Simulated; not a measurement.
# WO2 monolayer (2H) under uniaxial strain along the armchair direction, normal to a, with the width clamped

Aim: how do the optical modes of WO2 monolayer (2H) shift and split under this strain?

Method: DFT LDA, scalar-relativistic, plane waves, PAW; PAW set soft_1.

This is a report of a sequence of runs, with most program output left out.

**1. Starting point**

The cell holds 3 atoms: 1 W and 2 O. Its edges and angles: a = 2.820 Å, b = 2.820 Å, c = 28.700 Å, α = 90.0°, β = 90.0°, γ = 120.0°. Vacuum lies along c. The height across the vacuum is the one that the program set for its solve, not the one typed.

**2. Bringing the structure to rest**

The cell and atoms are relaxed, since residual forces and stress would shift the frequencies. The program lengthens the typed cell of 20.0 Å along the normal to 28.7 Å, as its cut-off of the electrostatics needs, and moves no atom.

Input file input.yaml:

```yaml
crystal:
  lattice:
    - [2.82, 0.0, 0.0]
    - [-1.41, 2.44219, 0.0]
    - [0.0, 0.0, 20.0]
  atoms:
    - { symbol: W, position: [0.333333, 0.666667, 0.5] }
    - { symbol: O, position: [0.666667, 0.333333, 0.56125] }
    - { symbol: O, position: [0.666667, 0.333333, 0.43875] }
  periodic: [true, true, false]
kpoints:
  mp_grid: { grid: [12, 12, 1] }
hamiltonian:
  xc: lda
  pseudopotentials: { kind: paw, paw: { folder: soft_1 }, xc_functional: pbe }
scf:
  occupations: { method: gaussian, width: 0.02 }
output:
  forces: true
  stress: true
  eigenvalues: true
relax:
  adjacent_minimum: "off"
  f_tol: 0.005
  max_steps: 80
  cell: { stress_2d_tol: 0.02 }
```

Launch:

```bash
$ dft run input.yaml --threads 4 --pin off --max-ram 16384MiB --backend cpu --events-out ev --progress --plain --runs-dir out
```

The job ended after 13 s (4 threads of Arm Neoverse V2, shared host; peak memory 0.44 GiB; 48 s of CPU time).

The steps of the relaxation:

| step | energy less that of the first step (eV) | largest force component (eV/Å) | volume (Å³) |
| --- | --- | --- | --- |
| 1 | 0.0000 | 0.5017 | 197.66 |
| 2 | -0.0240 | 0.1478 | 192.66 |
| 3 | -0.0254 | 0.0494 | 194.06 |
| 4 | -0.0256 | 0.0013 | 193.92 |
| 5* | -0.0234 | 0.0020 | 193.92 |
| 6 | -0.0234 | 0.0010 | 193.85 |
| 7* | -0.0234 | 0.0010 | 193.85 |

Relaxation steps marked * repeat the geometry before them on a plane-wave basis chosen anew for their cell, so energy and pressure can jump there.

The run keeps the 12 symmetry operations that it works with, so distortions that break them were not tested.

| cell as run | before | after | change |
| --- | --- | --- | --- |
| a (Å) | 2.820 | 2.793 | -1.0 % |
| b (Å) | 2.820 | 2.793 | -1.0 % |

The relaxed structure:

```xyz
3
Lattice="2.7927 0.0000 0.0000 -1.3964 2.4186 0.0000 0.0000 0.0000 28.7000" Properties=species:S:1:pos:R:3
W     0.0000    1.6124   10.0000
O     1.3964    0.8062   11.2160
O     1.3964    0.8062    8.7840
```

Numbers from this step:

* gap on the k-mesh: 1.409 eV
* area per atom: 2.251 Å²

The relaxation ends with a largest force component of 0.0010 eV/Å.

**3. Tight relaxation**

Phonons need small forces and stress, so the relaxation is finished with tight tolerances on 12×12×1 k points.

input.yaml, the sections that differ from step 2:

```yaml
crystal:
  lattice:
    - [2.7927317448, 0.0, 0.0]
    - [-1.3963658724, 2.418576637, 0.0]
    - [0.0, 0.0, 28.7]
  atoms:
    - { symbol: W, position: [0.3333333333, 0.6666666667, 0.3484320557] }
    - { symbol: O, position: [0.6666666667, 0.3333333333, 0.3908030299] }
    - { symbol: O, position: [0.6666666667, 0.3333333333, 0.3060610816] }
  periodic: [true, true, false]
scf:
  occupations: { method: fixed }
relax:
  adjacent_minimum: "off"
  f_tol: 0.001
  max_steps: 60
  cell: { stress_2d_tol: 0.002 }
# kpoints, hamiltonian, output: as in step 2
```

It took 7.7 s on 4 threads; peak memory 0.43 GiB; 29 s of CPU time.

Little changed from the start: no atom moved by 0.005 Å and no cell edge by 0.1 %.

The largest force component left is 0.0032 meV/Å, within the tolerances set.

**4. Zone-centre response at rest**

Phonons follow from the second derivative of the energy, found here by linear response.

The modes at rest are the reference of the series.

input.yaml, the sections that differ from step 3:

```yaml
crystal:
  lattice:
    - [2.7927259918, 0.0, 0.0]
    - [-1.3963629959, 2.4185716547, 0.0]
    - [0.0, 0.0, 28.7]
  atoms:
    - { symbol: W, position: [0.3333333333, 0.6666666667, 0.3484320557] }
    - { symbol: O, position: [0.6666666667, 0.3333333333, 0.3908042388] }
    - { symbol: O, position: [0.6666666667, 0.3333333333, 0.3060598727] }
  periodic: [true, true, false]
output:
  eigenvalues: true
phonons:
  method: dfpt
# kpoints, hamiltonian, scf: as in step 3
# relax: removed
```

The job ended after 23 s (4 threads; peak memory 0.73 GiB; 88 s of CPU time).

Numbers from this step:

```
sum-rule residual before enforcement                    : 1.43e-4 eV/Å²
point group                                             : -6m2
highest optical mode at the zone centre (no LO-TO term) : 729.4 cm⁻¹
lowest optical zone-centre mode                         : 502.0 cm⁻¹
```

Without the LO-TO term. Patterns of degenerate modes are one choice out of their space. The modes at Γ (shares of kinetic energy by element, %):

| mode | frequency (cm⁻¹) | symmetry | W % | O % |
| --- | --- | --- | --- | --- |
| 1 | 0.0 | acoustic | 85 | 15 |
| 2 | 0.0 | acoustic | 85 | 15 |
| 3 | 0.0 | acoustic | 85 | 15 |
| 4 | 502.0 | E'' | 0 | 100 |
| 5 | 502.0 | E'' | 0 | 100 |
| 6 | 510.5 | E' | 15 | 85 |
| 7 | 510.5 | E' | 15 | 85 |
| 8 | 721.2 | A2'' | 15 | 85 |
| 9 | 729.4 | A1' | 0 | 100 |

Displacements in mode 5 (502.0 cm⁻¹), the largest set to 1:
```
W1   0.00  0.00  0.00
O2   0.03  1.00  0.00
O3  -0.03 -1.00  0.00
```

Displacements in mode 6 (510.5 cm⁻¹), the largest set to 1:
```
W1   0.00 -0.17  0.00
O2   0.00  1.00  0.00
O3   0.00  1.00  0.00
```

Before it was imposed, the acoustic sum rule was missed by 1.4e-4 eV/Å². Small misses are needed for a sound result but don't prove that mesh and cutoff are converged. The lowest optical mode is real, 502 cm⁻¹.

**5. A member of the series: uniaxial strain of +5 % along the armchair direction, normal to a, with the width clamped**

The cell takes a uniaxial strain of +5 % along the armchair direction, normal to a, with the width clamped. The cell is held, and the atoms relax in it.

input.yaml, the sections that differ from step 4:

```yaml
crystal:
  lattice:
    - [2.7927259918, 0.0, 0.0]
    - [-1.3963629959, 2.5395002372, 0.0]
    - [0.0, 0.0, 28.7]
  atoms:
    - { symbol: W, position: [0.3341378773, 0.6682757547, 0.3484320557] }
    - { symbol: O, position: [0.6662643947, 0.3325287893, 0.3902734678] }
    - { symbol: O, position: [0.6662643947, 0.3325287893, 0.3065906437] }
  periodic: [true, true, false]
scf:
  occupations: { method: gaussian, width: 0.02 }
output:
  forces: true
  stress: true
  eigenvalues: true
relax:
  adjacent_minimum: "off"
  f_tol: 0.001
  max_steps: 60
# kpoints, hamiltonian: as in step 4
# phonons: removed
```

The job ended after 14 s (4 threads; peak memory 0.51 GiB).

Hardly anything moved in the relaxation; the energy changed by under 0.2 meV an atom.

This step gave:

```
gap on the k-mesh : 0.8228 eV
area per atom     : 2.364 Å²
```

The largest force component left is 0.077 meV/Å.

**6. Modes of this member: uniaxial strain of +5 % along the armchair direction, normal to a, with the width clamped**

The zone-centre modes follow for uniaxial strain of +5 % along the armchair direction, normal to a, with the width clamped.

input.yaml, the sections that differ from step 5:

```yaml
crystal:
  lattice:
    - [2.7927259918, 0.0, 0.0]
    - [-1.3963629959, 2.5395002372, 0.0]
    - [0.0, 0.0, 28.7]
  atoms:
    - { symbol: W, position: [0.3342372901, 0.6684745801, 0.3484320557] }
    - { symbol: O, position: [0.6662146883, 0.3324293766, 0.3901505354] }
    - { symbol: O, position: [0.6662146883, 0.3324293766, 0.3067135761] }
  periodic: [true, true, false]
scf:
  occupations: { method: fixed }
output:
  eigenvalues: true
phonons:
  method: dfpt
# kpoints, hamiltonian: as in step 5
# relax: removed
```

Wall time 31 s (4 threads); peak memory 0.75 GiB.

Numbers from this step:

| Item | Value |
| --- | --- |
| sum-rule residual before enforcement | 8.73e-5 eV/Å² |
| point group | mm2 |
| highest optical mode at the zone centre (no LO-TO term) | 722.6 cm⁻¹ |
| lowest optical zone-centre mode | 458.4 cm⁻¹ |

Without the LO-TO term. Patterns of degenerate modes are one choice out of their space. Modes at Γ, with each element's share of the kinetic energy:

| mode | frequency (cm⁻¹) | symmetry | W % | O % |
| --- | --- | --- | --- | --- |
| 1 | 0.0 | acoustic | 85 | 15 |
| 2 | 0.0 | acoustic | 85 | 15 |
| 3 | 0.0 | acoustic | 85 | 15 |
| 4 | 458.4 | A1 | 15 | 85 |
| 5 | 458.4 | B1 | 0 | 100 |
| 6 | 482.7 | A2 | 0 | 100 |
| 7 | 489.4 | B2 | 15 | 85 |
| 8 | 685.5 | B1 | 15 | 85 |
| 9 | 722.6 | A1 | 0 | 100 |

Displacements in mode 5 (458.4 cm⁻¹), the largest set to 1:
```
W1   0.00  0.00 -0.02
O2   0.00  1.00  0.12
O3   0.00 -1.00  0.12
```

Displacements in mode 9 (722.6 cm⁻¹), the largest set to 1:
```
W1   0.00  0.01  0.00
O2   0.00 -0.07  1.00
O3   0.00 -0.07 -1.00
```

The lowest optical mode is real, 458 cm⁻¹, and the highest lies at 722.6 cm⁻¹.

**7. A member of the series: uniaxial strain of -3 % along the armchair direction, normal to a, with the width clamped**

The cell takes a uniaxial strain of -3 % along the armchair direction, normal to a, with the width clamped. The cell is held, and the atoms relax in it.

input.yaml, the sections that differ from step 6:

```yaml
crystal:
  lattice:
    - [2.7927259918, 0.0, 0.0]
    - [-1.3963629959, 2.3460145051, 0.0]
    - [0.0, 0.0, 28.7]
  atoms:
    - { symbol: W, position: [0.3327150179, 0.6654300357, 0.3484320557] }
    - { symbol: O, position: [0.6669758244, 0.3339516488, 0.3910924371] }
    - { symbol: O, position: [0.6669758244, 0.3339516488, 0.3057716744] }
  periodic: [true, true, false]
scf:
  occupations: { method: gaussian, width: 0.02 }
output:
  forces: true
  stress: true
  eigenvalues: true
relax:
  adjacent_minimum: "off"
  f_tol: 0.001
  max_steps: 60
# kpoints, hamiltonian: as in step 6
# phonons: removed
```

Run time: 15 s. Hardware: 4 threads; peak memory 0.49 GiB; 60 s of CPU time.

Relaxation path:

| step | energy less that of the first step (eV) | largest force component (eV/Å) |
| --- | --- | --- |
| 1 | 0.0000 | 0.1396 |
| 2 | -0.0007 | 0.0281 |
| 3 | -0.0007 | 0.0114 |
| 4 | -0.0007 | 0.0001 |
| 5 | -0.0007 | 0.0001 |

The run keeps the 4 symmetry operations that it works with, so distortions that break them were not tested.

This step gave:

- gap on the k-mesh: 1.867 eV
- area per atom: 2.184 Å²

The largest force component left is 0.16 meV/Å.

**8. Zone-centre modes of the member: uniaxial strain of -3 % along the armchair direction, normal to a, with the width clamped**

The zone-centre modes follow for uniaxial strain of -3 % along the armchair direction, normal to a, with the width clamped.

input.yaml, the sections that differ from step 7:

```yaml
crystal:
  lattice:
    - [2.7927259918, 0.0, 0.0]
    - [-1.3963629959, 2.3460145051, 0.0]
    - [0.0, 0.0, 28.7]
  atoms:
    - { symbol: W, position: [0.3323567864, 0.6647135728, 0.3484320557] }
    - { symbol: O, position: [0.6671549401, 0.3343098802, 0.3912421343] }
    - { symbol: O, position: [0.6671549401, 0.3343098802, 0.3056219772] }
  periodic: [true, true, false]
scf:
  occupations: { method: fixed }
output:
  eigenvalues: true
phonons:
  method: dfpt
# kpoints, hamiltonian: as in step 7
# relax: removed
```

Run time: 30 s. Hardware: 4 threads; peak memory 0.72 GiB; 1.9 min of CPU time.

This step gave:

```
sum-rule residual before enforcement                    : 1.75e-4 eV/Å²
highest optical mode at the zone centre (no LO-TO term) : 744.4 cm⁻¹
lowest optical zone-centre mode                         : 510.7 cm⁻¹
```

Without the LO-TO term. Patterns of degenerate modes are one choice out of their space. The modes at Γ (shares of kinetic energy by element, %):

| mode | frequency (cm⁻¹) | symmetry | W % | O % |
| --- | --- | --- | --- | --- |
| 1 | 0.0 | acoustic | 85 | 15 |
| 2 | 0.0 | acoustic | 85 | 15 |
| 3 | 0.0 | acoustic | 85 | 15 |
| 4 | 510.7 | A2 | 0 | 100 |
| 5 | 520.6 | B2 | 15 | 85 |
| 6 | 521.1 | B1 | 0 | 100 |
| 7 | 537.1 | A1 | 15 | 85 |
| 8 | 734.9 | A1 | 0 | 100 |
| 9 | 744.4 | B1 | 15 | 85 |

The lowest optical mode is real, 511 cm⁻¹, and the highest lies at 744.4 cm⁻¹.

Between step 4 and this run (strain -3 %) the value for the highest optical mode at the zone centre (no LO-TO term) moves from 729 cm⁻¹ to 744 cm⁻¹ (+2 %).

**9. The series together**

The members are set side by side, also those not shown above.

Energies are extrapolated to zero smearing, and E0 is that at rest; the cell is clamped and the atoms are relaxed. State of the crystal along the series:

| strain (%) | E - E0 (meV/atom) | gap on mesh (eV) |
| --- | --- | --- |
| -3 | 19.21 | 1.867 |
| -2 | 8.373 | 1.706 |
| -1 | 2.053 | 1.553 |
| 0 | 0 | 1.409 |
| 1 | 1.968 | 1.273 |
| 2 | 7.688 | 1.147 |
| 3 | 16.95 | 1.029 |
| 4 | 29.5 | 0.9213 |
| 5 | 45.08 | 0.8228 |

Optical modes are counted from below at rest and tracked from member to member by their patterns, and modes that stay within 0.3 cm⁻¹ of each other stand once; labels, where given, are those at rest, then, where named, those of the strained cell; the cell is clamped and the atoms are relaxed. Optical modes along the series:

| strain (%) | optical mode 1 E'' single part (cm⁻¹) | optical mode 2 E'' to A2 single part (cm⁻¹) | optical mode 3 E' to A1 single part (cm⁻¹) | optical mode 4 E' single part (cm⁻¹) | optical mode 5 A2'' (cm⁻¹) | optical mode 6 A1' to A1 (cm⁻¹) |
| --- | --- | --- | --- | --- | --- | --- |
| -3 | 521.1 | 510.7 | 537.1 | 520.6 | 744.4 | 734.9 |
| -2 | 515.3 | 508.1 | 528.7 | 517.5 | 736.6 | 732.9 |
| -1 | 508.9 | 505.1 | 519.8 | 514.1 | 728.9 | 731.1 |
| 0 | 502 | 502 | 510.5 | 510.5 | 721.2 | 729.4 |
| 1 | 494.5 | 498.5 | 500.8 | 506.7 | 713.7 | 727.8 |
| 2 | 486.4 | 494.9 | 490.6 | 502.7 | 706.3 | 726.4 |
| 3 | 477.7 | 491 | 480.2 | 498.4 | 699.2 | 725 |
| 4 | 468.4 | 486.9 | 469.4 | 494.1 | 692.2 | 723.7 |
| 5 | 458.4 | 482.7 | 458.4 | 489.4 | 685.5 | 722.6 |

Value and slope at zero strain of a cubic (a lower polynomial where under five rows exist) through the rows within 2 % of rest. Slopes at rest:

| mode | frequency (cm⁻¹) | shift per percent of strain (cm⁻¹) |
| --- | --- | --- |
| optical mode 1 E'' single part | 502 | -7.21 |
| optical mode 2 E'' to A2 single part | 502 | -3.3 |
| optical mode 3 E' to A1 single part | 510.5 | -9.54 |
| optical mode 4 E' single part | 510.5 | -3.71 |
| optical mode 5 A2'' | 721.2 | -7.6 |
| optical mode 6 A1' to A1 | 729.4 | -1.65 |

**10. What came out**

```yaml
members: 9
highest_optical_mode_at_the_zone_centre_no_lo_to_term_at_rest: 729.4 cm⁻¹
optical_mode_3_e_to_a1_single_part_shift_per_percent: -9.54 cm⁻¹
optical_mode_4_e_single_part_shift_per_percent: -3.71 cm⁻¹
optical_mode_5_a2_shift_per_percent: -7.60 cm⁻¹
optical_mode_6_a1_to_a1_shift_per_percent: -1.65 cm⁻¹
```

In words: The strain lowers the symmetry: the level at 510.5 cm⁻¹ splits, into 458.4 and 489.4 cm⁻¹ at +5 %. The fastest shift in the table of slopes is -9.5 cm⁻¹ for each percent (optical mode 3 E' to A1 single part). The width is clamped, so the contraction across the strain that a free sheet shows is left out. These are harmonic frequencies at zero temperature: anharmonic shifts, linewidths and thermal expansion are left out. Spin-orbit coupling is left out, which can matter for the heavy elements here. The starting cell was built on a prototype and not taken from a measurement. The PAW files were made for PBE; the program adapts parts of them to the functional of the run, but their partial waves stay those of PBE, an approximation that was not tested in this session. Only the zone centre was solved, so an instability at another wavevector cannot show here. In a sheet the LO-TO splitting vanishes at the zone centre, so no such term is missing here.

[Logs are printed without paths, hosts, clocks, repeated set-up lines and the standing remarks that a program may print on its own settings, such as how far it seeks lower states.]

[Hosts, paths, dates, database ids (printed as entryN), source tags and the programs' standing remarks are cut or masked in the printed files.]
